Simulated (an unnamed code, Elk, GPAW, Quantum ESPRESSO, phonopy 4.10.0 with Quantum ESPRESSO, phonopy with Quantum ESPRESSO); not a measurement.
## Ba2C (Fm-3m): zone-centre modes from displaced atoms

Is this structure of Ba2C (Fm-3m) stable at the zone centre?

Program: Quantum ESPRESSO 7.5. Level of theory: DFT PBE, scalar-relativistic, plane waves, JTH PAW pseudopotentials (first level). Results are calculated unless marked as measured.

Report form: the programs' logs are mostly left out.

The structure was built from a prototype and need not be the compound's stable phase.

### Step 1. Set-up

It takes space group Fm-3m (No. 225, cubic). The conventional cell has a = 7.825 Å, b = 7.825 Å, c = 7.825 Å, α = 90.00°, β = 90.00°, γ = 90.00°. Ba has 4 C at 3.39 Å nearest. Nearest to C lie 8 Ba at 3.39 Å. Farther neighbours are not listed.

### Step 2. A probe with smearing

A cheap run with smearing and empty bands tells whether the crystal has a gap, which sets the smearing width and the k meshes later on.

This step: DFT PBE, scalar-relativistic, plane waves, PAW; PAW set soft_1 (unnamed code).

Input file input.yaml:

```yaml
crystal:
  lattice:
    - [0.0, 3.91252, 3.91252]
    - [3.91252, 0.0, 3.91252]
    - [3.91252, 3.91252, 0.0]
  atoms:
    - { symbol: Ba, position: [0.25, 0.25, 0.25] }
    - { symbol: Ba, position: [0.75, 0.75, 0.75] }
    - { symbol: C, position: [0.0, 0.0, 0.0] }
kpoints:
  mp_grid: { grid: [4, 4, 4] }
hamiltonian:
  xc: pbe
  pseudopotentials: { kind: paw, paw: { folder: soft_1 } }
scf:
  occupations: { method: gaussian, width: 0.1 }
output:
  forces: true
  stress: true
  eigenvalues: true
```

Command:

```console
dft run input.yaml --threads 2 --pin off --max-ram 5120MiB --backend cpu --events-out ev --progress --plain --runs-dir out
```

Elapsed: 1.3 s, on 2 threads of Intel Xeon 6975P-C (Granite Rapids), shared host; peak memory 0.4 GiB.

Worked out from the results:

```
pressure          : -5.308 GPa
volume per atom   : 39.93 Å³
gap on the k-mesh : 0 eV
```

No gap opens on this mesh, so smearing is kept; the start stands at -5.3 GPa.

### Step 3. Relaxing the cell, Quantum ESPRESSO PBE

A level has its own equilibrium cell, which is sought here; levels that aren't relaxed below take the first one's cell. Plane waves with JTH PAW potentials: the basis doesn't move with the atoms and converges with the cutoff.

This step: DFT PBE, scalar-relativistic, plane waves, JTH PAW pseudopotentials (Quantum ESPRESSO 7.5).

Input file relax.py:

```python
import os
import numpy as np
from ase.io import read, write
from ase.calculators.espresso import Espresso, EspressoProfile
from ase.constraints import FixSymmetry
from ase.optimize import BFGS
from ase.filters import FrechetCellFilter

def calculator(label):
    return Espresso(profile=EspressoProfile(command='mpirun -n 2 pw.x -nk 2', pseudo_dir=os.path.abspath('pseudo')), directory=label,
                    pseudopotentials={'Ba': 'Ba.upf', 'C': 'C.upf'}, kpts=(10, 10, 10),
                    input_data=dict(ecutwfc=68.0, ecutrho=340.0, occupations='smearing', smearing='fd', degauss=0.00735, conv_thr=1e-10,
                                    mixing_beta=0.7, electron_maxstep=200, tprnfor=True, tstress=True))

atoms = read('POSCAR')
atoms.set_constraint(FixSymmetry(atoms, symprec=1e-3))
atoms.calc = calculator('relax')
opt = BFGS(FrechetCellFilter(atoms), trajectory='relax.traj')
if not opt.run(fmax=0.002, steps=80):
    raise RuntimeError('relaxation not converged')
print('cell', atoms.cell.cellpar().round(4), 'volume per atom', round(atoms.get_volume() / len(atoms), 4))
```

Input file POSCAR:

```
Ba C 
 1.0000000000000000
     0.0000000000000000    3.9125200000000002    3.9125200000000002
     3.9125200000000002    0.0000000000000000    3.9125200000000002
     3.9125200000000002    3.9125200000000002    0.0000000000000000
 Ba  C  
   2   1
Direct
  0.2500000000000000  0.2500000000000000  0.2500000000000000
  0.7500000000000000  0.7500000000000000  0.7500000000000000
  0.0000000000000000  0.0000000000000000 -0.0000000000000000
```

Command:

```console
python relax.py
```

The steps of the relaxation:

| step | energy less that of the first step (eV) | volume (Å³) |
| --- | --- | --- |
| 1 | 0.0000 | 119.78 |
| 2 | -0.0625 | 117.72 |
| 3 | -0.5551 | 96.38 |
| 4 | -0.5898 | 87.31 |
| 5 | -0.5974 | 90.18 |
| 6 | -0.5977 | 89.94 |

| conventional cell, symmetrised | before | after | change |
| --- | --- | --- | --- |
| a (Å) | 7.825 | 7.112 | -9.1 % |
| b (Å) | 7.825 | 7.112 | -9.1 % |
| c (Å) | 7.825 | 7.112 | -9.1 % |
| volume (Å³/atom) | 39.93 | 29.98 | -24.9 % |

Final coordinates:

```
Ba C
1.0
     0.00000    3.55612    3.55612
     3.55612    0.00000    3.55612
     3.55612    3.55612    0.00000
Ba C
2 1
Direct
  0.25000 0.25000 0.25000
  0.75000 0.75000 0.75000
  0.00000 0.00000 0.00000
```

Numbers from this step:

```
volume per atom : 29.98 Å³
```

The cutoff is raised for this step, since the stress converges more slowly than the forces and a low one would shrink the cell.

### Step 4. Displaced cells, Quantum ESPRESSO PBE (own cell)

At the zone centre all cells move alike, so single atoms of the unit cell are moved, by 0.03 Å along the few directions that symmetry leaves unlike.

Input file forces.py:

```python
import os
import numpy as np
from ase.io import read, write
from ase.calculators.espresso import Espresso, EspressoProfile
from glob import glob

def calculator(label):
    return Espresso(profile=EspressoProfile(command='mpirun -n 2 pw.x -nk 2', pseudo_dir=os.path.abspath('pseudo')), directory=label,
                    pseudopotentials={'Ba': 'Ba.upf', 'C': 'C.upf'}, kpts=(10, 10, 10),
                    input_data=dict(ecutwfc=50.0, ecutrho=250.0, occupations='smearing', smearing='fd', degauss=0.00735, conv_thr=1e-10,
                                    mixing_beta=0.7, electron_maxstep=200, tprnfor=True, tstress=False))

forces = []
for name in sorted(glob('POSCAR-*')):
    atoms = read(name, format='vasp')
    atoms.calc = calculator(name.replace('POSCAR', 'disp'))
    forces.append(atoms.get_forces())
    print(name, 'energy', round(atoms.get_potential_energy(), 6), 'eV  largest force', round(float(abs(forces[-1]).max()), 5), 'eV/A', flush=True)
np.save('forces.npy', np.array(forces))
```

Input file POSCAR:

```
Ba C 
 1.0000000000000000
     0.0000000000000000    3.5561193000000055    3.5561193000000011
     3.5561193000000020    0.0000000000000000    3.5561193000000011
     3.5561193000000020    3.5561193000000055    0.0000000000000000
 Ba  C  
   2   1
Direct
  0.2500000000000001  0.2500000000000000  0.2500000000000000
  0.7500000000000000  0.7500000000000000  0.7500000000000000
  0.0000000000000000  0.0000000000000000 -0.0000000000000000
```

Input file displace.py:

```python
import phonopy
from phonopy.interface.calculator import read_crystal_structure, write_supercells_with_displacements

cell, info = read_crystal_structure('POSCAR', interface_mode='vasp')
ph = phonopy.Phonopy(cell, supercell_matrix=[1, 1, 1], primitive_matrix='P')
ph.generate_displacements(distance=0.03)
write_supercells_with_displacements('vasp', ph.supercell, ph.supercells_with_displacements)
ph.save('phonopy_disp.yaml')
print(len(ph.supercells_with_displacements), 'displaced supercells of', len(ph.supercell), 'atoms')
```

Command:

```console
python displace.py
python forces.py
```

The largest force components lie between 0.027 and 0.038 eV/Å. The forces are taken at 50 Ry, well under the cutoff of the relaxation, so they carry a larger basis error.

### Step 5. From forces to phonons, Quantum ESPRESSO PBE (own cell)

Forces over shifts give the constants, symmetry fills in the rest, and the drift of the forces is removed so that the acoustic modes vanish at Γ.

Input file phonons.py:

```python
import numpy as np
import phonopy

ph = phonopy.load('phonopy_disp.yaml', produce_fc=False, is_nac=False)
f = np.load('forces.npy')
ph.forces = f - f.mean(axis=1, keepdims=True)
ph.produce_force_constants()
ph.symmetrize_force_constants()
ph.run_qpoints([[0, 0, 0]])
print('THz', np.round(ph.qpoints.frequencies[0], 3))
ph.set_irreps([0, 0, 0], degeneracy_tolerance=0.05)
ph.show_irreps()
```

Command:

```console
python phonons.py
```

Numbers from this step:

```
highest optical zone-centre mode (no LO-TO term) : 178.8 cm⁻¹
lowest optical zone-centre mode                  : 74.49 cm⁻¹
```

No LO-TO term; unit eigenvectors of the mass-weighted matrix. The modes at Γ (shares of kinetic energy by element, %):

| mode | frequency (cm⁻¹) | symmetry | Ba % | C % |
| --- | --- | --- | --- | --- |
| 1 | 0.0 | T1u | 96 | 4 |
| 2 | 0.0 | T1u | 96 | 4 |
| 3 | 0.0 | T1u | 96 | 4 |
| 4 | 74.5 | T2g | 100 | 0 |
| 5 | 74.5 | T2g | 100 | 0 |
| 6 | 74.5 | T2g | 100 | 0 |
| 7 | 178.8 | T1u | 4 | 96 |
| 8 | 178.8 | T1u | 4 | 96 |
| 9 | 178.8 | T1u | 4 | 96 |

Displacements in mode 5 (74.5 cm⁻¹), the largest set to 1:
```
Ba1 -0.48 -0.34  1.00
Ba2  0.48  0.34 -1.00
C3   0.00  0.00  0.00
```

Displacements in mode 8 (178.8 cm⁻¹), the largest set to 1:
```
Ba1  0.00 -0.01 -0.04
Ba2  0.00 -0.01 -0.04
C3   0.00  0.20  1.00
```

The lowest optical mode at Γ lies at 74 cm⁻¹.

### Step 6. Displaced cells, Elk PBE

An all-electron basis needs no pseudopotential; its forces carry a basis error. Each shift is made both ways, which removes forces left at rest.

This step: DFT PBE, all-electron LAPW, scalar-relativistic valence (Elk 11.2.3 (patched)).

Input file forces.py:

```python
import os
import numpy as np
from ase.io import read, write
from ase.calculators.elk import ELK, ElkProfile
from glob import glob

def calculator(label):
    return ELK(profile=ElkProfile(command='elk', sppath=os.path.abspath('species') + '/'), directory=label, tasks=[0], xctype=20, ngridk=np.array((10, 10, 10)),
               rgkmax=7.5, gmaxvr=14.0, lmaxo=8, lmaxapw=10, stype=3, swidth=0.00367, epspot=1e-8, epsengy=1e-6, maxscl=200, mixtype=3, nempty=6)

forces = []
for name in sorted(glob('POSCAR-*')):
    atoms = read(name, format='vasp')
    atoms.calc = calculator(name.replace('POSCAR', 'disp'))
    forces.append(atoms.get_forces())
    print(name, 'energy', round(atoms.get_potential_energy(), 6), 'eV  largest force', round(float(abs(forces[-1]).max()), 5), 'eV/A', flush=True)
np.save('forces.npy', np.array(forces))
```

POSCAR is that of step 4.

Changes to displace.py since step 4:

```diff
@@ -5,3 +5,3 @@
 ph = phonopy.Phonopy(cell, supercell_matrix=[1, 1, 1], primitive_matrix='P')
-ph.generate_displacements(distance=0.03)
+ph.generate_displacements(distance=0.03, is_plusminus=True)
 write_supercells_with_displacements('vasp', ph.supercell, ph.supercells_with_displacements)
```

Command:

```console
python displace.py
OMP_NUM_THREADS=2 python forces.py
```

The run was cut off at its time limit.

The time allotted to this level ran out, so this level gives no phonons.

### Step 7. Displaced cells, GPAW PBE szp(dzp)

Atomic orbitals (szp(dzp)) on a grid make a smaller and less complete basis than plane waves.

This step: DFT PBE, scalar-relativistic, numerical atomic orbitals (szp(dzp)), GPAW PAW setups (GPAW 26.7.0).

Input file forces.py:

```python
import os
import numpy as np
from ase.io import read, write
from gpaw import GPAW, FermiDirac
from glob import glob
from ase.parallel import parprint, world

def calculator(label):
    return GPAW(mode='lcao', basis='szp(dzp)', h=0.14, xc='PBE', kpts={'size': (10, 10, 10), 'gamma': True},
                occupations=FermiDirac(0.1), convergence={'density': 1e-7}, maxiter=200, txt=label + '.txt')

forces = []
for name in sorted(glob('POSCAR-*')):
    atoms = read(name, format='vasp')
    atoms.calc = calculator(name.replace('POSCAR', 'disp'))
    forces.append(atoms.get_forces())
    parprint(name, 'energy', round(atoms.get_potential_energy(), 6), 'eV  largest force', round(float(abs(forces[-1]).max()), 5), 'eV/A', flush=True)
if world.rank == 0:
    np.save('forces.npy', np.array(forces))
```

POSCAR is that of step 6.

Changes to displace.py since step 6:

```diff
@@ -5,3 +5,3 @@
 ph = phonopy.Phonopy(cell, supercell_matrix=[1, 1, 1], primitive_matrix='P')
-ph.generate_displacements(distance=0.03, is_plusminus=True)
+ph.generate_displacements(distance=0.03)
 write_supercells_with_displacements('vasp', ph.supercell, ph.supercells_with_displacements)
```

Command:

```console
python displace.py
mpirun -n 2 gpaw python forces.py
```

Hardware: 2 MPI ranks.

The run was cut off at its time limit.

The time allotted to this level ran out, so this level gives no phonons.

### Step 8. What came out

| Item | Value |
| --- | --- |
| space group after relaxation | Fm-3m |
| highest optical zone-centre mode (no LO-TO term) (first level) | 178.8 cm⁻¹ |

With Quantum ESPRESSO PBE the optical modes of Ba2C at the zone centre run from 74 to 179 cm⁻¹, so it is stable at Γ. No phonons were obtained from Elk PBE and GPAW PBE szp(dzp). These are harmonic frequencies at zero temperature: anharmonic shifts and linewidths and thermal expansion are left out. Spin-orbit coupling is left out, which can matter for the heavy elements here. In a metal the frequencies hang on the k mesh and the smearing, most of all near Kohn anomalies. The structure is a hypothetical one, built on a prototype.

[Host names and launcher messages were left out of these logs when they were recorded.]

[Logs are printed without paths, hosts, clocks, repeated set-up lines and the standing remarks that a program may print on its own settings, such as how far it seeks lower states.]

[Hosts, paths, dates, database ids (printed as entryN), source tags and the programs' standing remarks are cut or masked in the printed files.]
